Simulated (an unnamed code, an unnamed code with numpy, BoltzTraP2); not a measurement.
# KLiH2 (invented, alpha-NaFeO2 type): polar coupling, polarons and model mobilities

Wanted: Fröhlich constants, polaron energies and a first estimate of mobilities in KLiH2 (invented, alpha-NaFeO2 type). The cell was relaxed beforehand at this level; its volume lies 10.6 % under that of the starting entry.

Method: DFT LDA, scalar-relativistic, plane waves, PAW, in the unnamed code.

Report form: the programs' logs are mostly left out.

## Step 1: Set-up

It takes space group R-3m (No. 166, trigonal). Conventional cell: a = 3.317 Å, b = 3.317 Å, c = 16.989 Å, α = 90.00°, β = 90.00°, γ = 120.00°. Nearest to Li lie 6 H at 2.20 Å. Nearest to K lie 6 H at 2.59 Å. Nearest to H lie 3 Li at 2.20 Å and 3 K at 2.59 Å. Farther neighbours are not listed.

## Step 2: Tight relaxation

The runs that follow take small differences, which need a base closer to rest than an ordinary relaxation gives.

input.yaml reads:

```yaml
crystal:
  lattice:
    - [1.6586943991, 0.9576474923, 5.6629301901]
    - [-1.6586943991, 0.9576474923, 5.6629301901]
    - [0.0, -1.9152954812, 5.6629301061]
  atoms:
    - { symbol: Li, position: [1.0, 0.0, 0.0] }
    - { symbol: K, position: [0.5, 0.5, 0.5] }
    - { symbol: H, position: [0.269650045, 0.269650045, 0.269650045] }
    - { symbol: H, position: [0.730349955, 0.730349955, 0.730349955] }
kpoints:
  mp_grid: { grid: [9, 9, 9] }
hamiltonian:
  xc: lda
scf:
  occupations: { method: fixed }
output:
  forces: true
  stress: true
  eigenvalues: true
relax:
  adjacent_minimum: "off"
  f_tol: 0.001
  max_steps: 60
  cell: { stress_tol: 0.01 }
```

Launch:

```bash
dft run input.yaml --threads 2 --pin off --max-ram 5120MiB --backend cpu --events-out ev --progress --plain --runs-dir out
```

It took 2.1 s on 2 threads of AMD EPYC 9R45, shared host; peak memory 0.42 GiB.

Little changed from the start: no atom moved by 0.005 Å and no cell edge by 0.1 %.

This step gave:

| Item | Value |
| --- | --- |
| free energy | -1730.0081 eV |
| pressure | -0.002315 GPa |
| energy per atom | -432.5020 eV |
| volume per atom | 13.47 Å³ |
| VBM k | 0.1111, 0.1111, -0.4444 |
| CBM k | 0, 0, 0 |
| gap on the ground-state mesh | 2.825 eV |
| direct gap on the ground-state mesh | 3.074 eV |

## Step 3: Effective masses

Central differences along 13 directions give the curvature at each extremum. Two step lengths are used, which the caption names.

input.yaml reads:

```yaml
crystal:
  lattice:
    - [1.6572564134, 0.9568172709, 5.6617733107]
    - [-1.6572564134, 0.9568172709, 5.6617733107]
    - [0.0, -1.9136350383, 5.6617732268]
  atoms:
    - { symbol: Li, position: [1.0, 0.0, 0.0] }
    - { symbol: K, position: [0.5, 0.5, 0.5] }
    - { symbol: H, position: [0.2697027782, 0.2697027782, 0.2697027782] }
    - { symbol: H, position: [0.7302972218, 0.7302972218, 0.7302972218] }
kpoints:
  mp_grid: { grid: [9, 9, 9] }
hamiltonian:
  xc: lda
scf:
  occupations: { method: gaussian, width: 0.01 }
  n_extra_bands: 10
output:
  eigenvalues: true
  eigenstates:
    kpoints:
      - [0.0, 0.0, 0.0]
      - [0.002110084, -0.002110084, 0.0]
      - [0.001218258, 0.001218258, -0.002436516]
      - [0.007208794, 0.007208794, 0.007208794]
      - [0.002353493, -0.000630617, -0.001722877]
      - [0.000630617, -0.002353493, 0.001722877]
      - [0.006589442, 0.003605332, 0.005097387]
      - [-0.003605332, -0.006589442, -0.005097387]
      [... 204 more points cut here ...]
checkpoint:
  read: start.run
  write: ck
  compress: false
  write_wavefunctions: false
  write_every: 100000
```

The job ended after 1.4 s (2 threads; peak memory 0.4 GiB; 2.6 s of CPU time).

This step gave:

```yaml
gap: 2.791 eV
least_direct_gap_at_the_extrema: 3.001 eV
```

Principal masses from central differences at 0.008 and 0.03 1/Å; none where several bands meet, where no mass tensor could be fitted or where the gap at the point is too small for a parabola. Band extrema:

| band | point | k1 | k2 | k3 | valleys in the zone | degeneracy | E - E_VBM (eV) | direct gap there (eV) | m1 (m_e) | m2 (m_e) | m3 (m_e) | DOS mass of one valley (m_e) | conductivity mass (m_e) | non-parabolicity (1/eV) |
| --- | --- | --- | --- | --- | --- | --- | --- | --- | --- | --- | --- | --- | --- | --- |
| conduction | Γ | 0 | 0 | 0 | 1 | 1 | 2.791 | 3.592 | 0.335 | 0.689 | 0.689 | 0.542 | 0.51 | - |
| conduction | F | 0 | -0.5 | -0.5 | 3 | 1 | 2.886 | 3.628 | - | - | - | - | - | - |
| conduction | (0.14,0.61,0.61) | 0.1394 | -0.3888 | -0.3888 | 6 | 1 | 2.888 | 3.387 | 0.367 | 0.688 | 5.21 | 1.1 | 0.686 | - |
| valence | L | 0 | 0 | -0.5 | 3 | 1 | 0 | 3.001 | 0.45 | 2.7 | 4.81 | 1.8 | 1.07 | - |

The refined gap is 2.791 eV, 33 meV under the value on the ground-state mesh, which misses an extremum.

## Step 4: Deformation potentials

Levels of different cells share no zero. Differences between bands need none; single edges are taken against a deep semicore band.

This step: DFT LDA, scalar-relativistic, plane waves, PAW (unnamed code with numpy post-processing).

Numbers from this step:

- modulus for uniform scaling (Voigt): 22.9 GPa
- conduction volume potential: 2.157 eV, from the deepest semicore band
- valence volume potential: 1.934 eV, from the deepest semicore band
- longitudinal constants: 29.9, 29.9, 62.1 GPa, along x, y and z of the run's Cartesian frame, ions relaxed
- effective acoustic potentials: 3.85, 2.92 eV, electrons and holes, as the scattering model takes them: the volume part, with a shear part where a uniaxial potential or b and d were obtained; below cubic symmetry the r.m.s. over the strain directions that were run, each counted once
- bulk modulus: 22.3 GPa
- volume deformation potential of the gap: 0.223 eV, dE_gap/dlnV
- pressure coefficient of the gap: -35.4 meV/GPa

Central differences at +-0.005; hydro per unit volume strain; mean over a degenerate set; potential at the nuclei: smooth potential under a Gaussian of 0.2 Å, mean over atoms; neither reference gives absolute potentials. Deformation, by row:

```csv
strain,band,point,kx (Å⁻¹),ky (Å⁻¹),kz (Å⁻¹),"dE/d(strain), from the electrostatic potential at the nuclei (eV)",the same from the deepest semicore band (eV),lowest branch less the mean (eV),highest branch less the mean (eV)
hydro,conduction,Γ,0,0,0,-,2.157,-,-
hydro,conduction,F,0.948,0.547,-0.37,-,2.901,-,-
hydro,conduction,"(0.14,0.61,0.61)",0.894,0.516,-0.504,-,2.952,-,-
hydro,valence,L,0,1.094,-0.185,-,1.934,-,-
xx,conduction,Γ,0,0,0,-,4.46,-,-
xx,conduction,F,0.948,0.547,-0.37,-,4.021,-,-
xx,conduction,F,0,-1.094,-0.37,-,2.818,-,-
xx,conduction,"(0.14,0.61,0.61)",0.894,0.516,-0.504,-,3.806,-,-
xx,conduction,"(0.14,0.61,0.61)",0,-1.033,-0.504,-,3.381,-,-
xx,valence,L,0,1.094,-0.185,-,7.036,-,-
xx,valence,L,0.948,-0.547,-0.185,-,0.083,-,-
zz,conduction,Γ,0,0,0,-,-3.134,-,-
zz,conduction,F,0.948,0.547,-0.37,-,1.019,-,-
zz,conduction,"(0.14,0.61,0.61)",0.894,0.516,-0.504,-,1.074,-,-
zz,valence,L,0,1.094,-0.185,-,0.711,-,-
```

One per cent more volume, by uniform scaling, moves the gap of 2.79 eV by +2 meV.

## Step 5: Linear response at Γ

The response to fields and displacements at Γ gives ε∞, the Born charges and the optical modes.

This step: DFT LDA, scalar-relativistic, plane waves, PAW (unnamed code).

input.yaml, the sections that differ from step 3:

```yaml
scf:
  occupations: { method: fixed }
output:
  eigenvalues: true
phonons:
  method: dfpt
  dielectric: true
  rigid_motions: translations
# crystal, kpoints, hamiltonian: as in step 3
# checkpoint: removed
```

It took 30 s on 2 threads; peak memory 0.82 GiB; 58 s of CPU time.

Numbers from this step:

* VBM k: 0.1111, -0.4444, 0.1111
* point group: -3m

ε∞:

```
3.69 0.00 0.00
0.00 3.69 0.00
0.00 0.00 3.56
```

ε₀ (ions relaxed, fixed cell):

```
25.34  0.00  0.00
 0.00 25.34  0.00
 0.00  0.00  7.82
```

Born charge (rows field, columns displacement) (e), principal values of the symmetric part by kind of site:

```
atom  atoms with these values    low  middle   high   mean
 Li1                        1   0.79    1.11   1.11   1.01
  K2                        1   0.91    0.91   1.06   0.96
  H3                        2  -1.01   -1.01  -0.93  -0.98
```

In full for Li1:

```
1.11 0.00 0.00
0.00 1.11 0.00
0.00 0.00 0.79
```

Transverse modes. Infrared lines, with heights relative to the strongest:

```
position (cm⁻¹)  label  IR intensity ((D/A)^2/amu), degenerate modes summed, relative
            107     Eu                                                            7.7
            347    A2u                                                            0.2
            460     Eu                                                            100
            615     Eg                                                            0.0
            629    A2u                                                             44
            913    A1g                                                            0.0
```

No LO-TO term; unit eigenvectors of the mass-weighted matrix. Modes at Γ, with each element's share of the kinetic energy:

| mode | frequency (cm⁻¹) | symmetry | Li % | K % | H % |
| --- | --- | --- | --- | --- | --- |
| 1 | 0.0 | - | 14 | 81 | 4 |
| 2 | 0.0 | - | 14 | 81 | 4 |
| 3 | 0.0 | - | 14 | 81 | 4 |
| 4 | 107.0 | Eu | 85 | 14 | 0 |
| 5 | 107.0 | Eu | 85 | 14 | 0 |
| 6 | 347.4 | A2u | 78 | 18 | 5 |
| 7 | 459.6 | Eu | 0 | 4 | 96 |
| 8 | 459.6 | Eu | 0 | 4 | 96 |
| 9 | 614.9 | Eg | 0 | 0 | 100 |
| 10 | 614.9 | Eg | 0 | 0 | 100 |
| 11 | 628.6 | A2u | 8 | 1 | 91 |
| 12 | 912.7 | A1g | 0 | 0 | 100 |

Displacements in mode 4 (107.0 cm⁻¹), the largest set to 1:
```
Li1  0.00  1.00  0.00
K2   0.00 -0.17  0.00
H3   0.00 -0.09  0.00
H4   0.00 -0.09  0.00
```

Displacements in mode 12 (912.7 cm⁻¹), the largest set to 1:
```
Li1  0.00  0.00  0.00
K2   0.00  0.00  0.00
H3   0.00  0.00 -1.00
H4   0.00  0.00  1.00
```

The ions raise the dielectric constant from 3.65 to 19.5, as means over the axes. At Γ itself the modes leave out the LO-TO term; with it the longitudinal polar modes lie above their transverse partners.

## Step 6: Models fed with these numbers

The masses and dielectric data now enter closed formulas: Feynman's polaron for polar coupling, and, with the potentials and the stiffness, relaxation times for acoustic, polar and impurity scattering.

This step: DFT LDA, scalar-relativistic, plane waves, PAW (unnamed code with numpy post-processing).

Numbers from this step:

- electron hydrogenic level: 18.2 meV, effective-mass donor or acceptor, conductivity mass and static constant
- electron bohr radius: 20.2 Å
- hole hydrogenic level: 38.3 meV, effective-mass donor or acceptor, conductivity mass and static constant
- hole bohr radius: 9.64 Å
- Wannier exciton binding: 353, 12.4 meV, with eps_inf and with eps_static

Parabolic valleys; elastic rates added, polar scattering with in-scattering (Rode's ladder). Electrons at 300 K, model:

```
n = N_ionised (cm^-3)  mobility (cm²/Vs)  |S| (uV/K)  conductivity (S/cm)  power factor (uW/cm K²)
              1.00e15                242         973               0.0389                   0.0368
              1.00e16                241         775                0.386                    0.232
              1.00e17                231         579                  3.7                     1.24
              1.00e18                196         389                 31.4                     4.74
              1.00e19                130         199                  208                     8.29
              1.00e20                 66          55                 1060                     3.21
```

Isotropic Froehlich model, one effective LO mode; binding, v, w, mass and radius near 0 K, while the mobility takes v and w at 300 K. Polarons, by row:

```csv
carrier,Froehlich alpha,alpha hw (meV),Feynman binding energy (meV),v,w,model mass v²/w² (band masses),radius (Å),Hellwarth mobility at 300 K (cm²/Vs)
electron,1.87,196,202,3.18,2.69,1.4,14.9,69.2
hole,3.41,357,378,3.47,2.43,2.05,5.83,12
```

300 K, model. Table of mobility, electron, mobility by carriers:

| carriers (cm^-3) | mobility, electron, mobility (cm²/Vs) |
| --- | --- |
| 1.0e15 | 242 |
| 1.0e16 | 241 |
| 1.0e17 | 231 |
| 1.0e18 | 196 |
| 1.0e19 | 130 |
| 1.0e20 | 66 |

Models at n = N_ionised = 1e16 cm^-3; no intervalley or optical deformation scattering. Table of electron mobility by temperature; values in cm²/Vs:

| temperature (K) | Hellwarth polaron | acoustic | polar optical | impurity | total |
| --- | --- | --- | --- | --- | --- |
| 100 | 87700 | 4270 | 1.2e6 | 28500 | 2980 |
| 150 | 2210 | 2330 | 22300 | 46400 | 1770 |
| 200 | 375 | 1510 | 2980 | 66100 | 904 |
| 300 | 69.2 | 822 | 369 | 1.1e5 | 241 |
| 400 | 31.1 | 534 | 120 | 1.6e5 | 94.8 |
| 500 | 19.6 | 382 | 59 | 2.1e5 | 49.9 |
| 700 | 11.8 | 231 | 25.4 | 3.3e5 | 22.6 |

Models at n = N_ionised = 1e16 cm^-3; no intervalley or optical deformation scattering. Hole mobility, Hellwarth polaron against temperature:

| temperature (K) | hole mobility, Hellwarth polaron (cm²/Vs) |
| --- | --- |
| 100 | 15300 |
| 150 | 384 |
| 200 | 65.2 |
| 300 | 12 |
| 400 | 5.35 |
| 500 | 3.37 |
| 700 | 2.06 |

Formulas: α = (e²/4πε₀ħ)(1/ε∞ − 1/ε₀)√(m/2ħω) with the density-of-states mass of one valley; Feynman's variational v and w at temperature (Ōsaka), with Hellwarth's mobility on the conductivity mass; acoustic rate ∝ D² kT g(E)/C; Brooks–Herring impurities; elastic rates added at each energy, and the polar term solved with its in-scattering on Rode's ladder of energies E ± ħω; hydrogenic level 13.6 eV · m/ε₀² on the conductivity mass. The relaxation-time rows were computed again from the same inputs, since a first pass had left out the in-scattering and read low.

The models took:

| Item | Value |
| --- | --- |
| masses from | DFT LDA, scalar-relativistic, plane waves, PAW  |
| coupling from | DFT LDA, scalar-relativistic, plane waves, PAW  |
| ε∞ | 3.647  |
| ε static | 19.5  |
| LO energy | 104.8 meV, effective (Hellwarth-Biaggio B) |
| longitudinal modulus | 40.6 GPa |
| potential reference | deepest semicore band  |
| electron DOS mass | 0.542 m_e, one valley and band |
| electron conductivity mass | 0.51 m_e |
| electron valleys or bands | 1  |
| electron deformation potential | 3.85 eV (0.5 at least) |
| hole DOS mass | 1.8 m_e, one valley and band |
| hole conductivity mass | 1.07 m_e |
| hole valleys or bands | 3  |

## Step 7: What came out

* electron polaron: α = 1.87, binding 202 meV, Hellwarth mobility (polar modes) 69.2 cm²/Vs at 300 K
* hole polaron: α = 3.41, binding 378 meV, Hellwarth mobility (polar modes) 12 cm²/Vs at 300 K
* electron mobility, model, 300 K, 1e17 cm⁻³: 231 cm²/Vs
* electron hydrogenic level: 18.2 meV, effective-mass donor or acceptor, conductivity mass and static constant
* electron bohr radius: 20.2 Å
* hole hydrogenic level: 38.3 meV, effective-mass donor or acceptor, conductivity mass and static constant
* hole bohr radius: 9.64 Å
* Wannier exciton binding: 353, 12.4 meV, with eps_inf and with eps_static

**Reading.** The relaxation-time mobilities include in-scattering, computed again from the inputs after a first pass without it. Both carriers couple with intermediate strength, and form large polarons of raised mass. No relaxation-time mobility is given for the hole: its polar coupling is too strong for a scattering picture. The continuum model cannot tell whether a carrier traps itself on a few atoms, as holes do in many halides and oxides. Two models stand side by side: the polaron model dresses the carrier and counts polar modes alone, while the relaxation-time model keeps the bare mass and adds acoustic and impurity scattering, so their mobilities need not agree. Hellwarth's formula also reads low where kT is well under the phonon energy, by about 3kT/2ħω. For electrons at 300 K and 1e16 cm⁻³ the polar optical scattering limits the model's mobility. The pressure coefficient in the table follows from the strain along each axis, since pressure strains this cell unevenly. The masses differ strongly by direction, which one averaged mobility hides. These are closed-form models on parabolic, isotropic bands, good for trends. They leave out intervalley, optical deformation and piezoelectric scattering, so where polar coupling is weak the mobilities can be several times too high, for holes up to ten times. Semilocal functionals usually give gaps that are too small, and light masses that are too light along with them. The structure was built on a prototype and is not known to exist; its stability against other structures was not tested. Below cubic symmetry pressure strains the axes unequally, so the pressure coefficient is built from the potentials along the axes and differs from −a/B.

[Launcher and loader lines and one remark on files are left out of these logs.]

[Logs are printed without paths, hosts, clocks, repeated set-up lines and the standing remarks that a program may print on its own settings, such as how far it seeks lower states.]

[Hosts, paths, dates, database ids (printed as entryN), source tags and the programs' standing remarks are cut or masked in the printed files.]
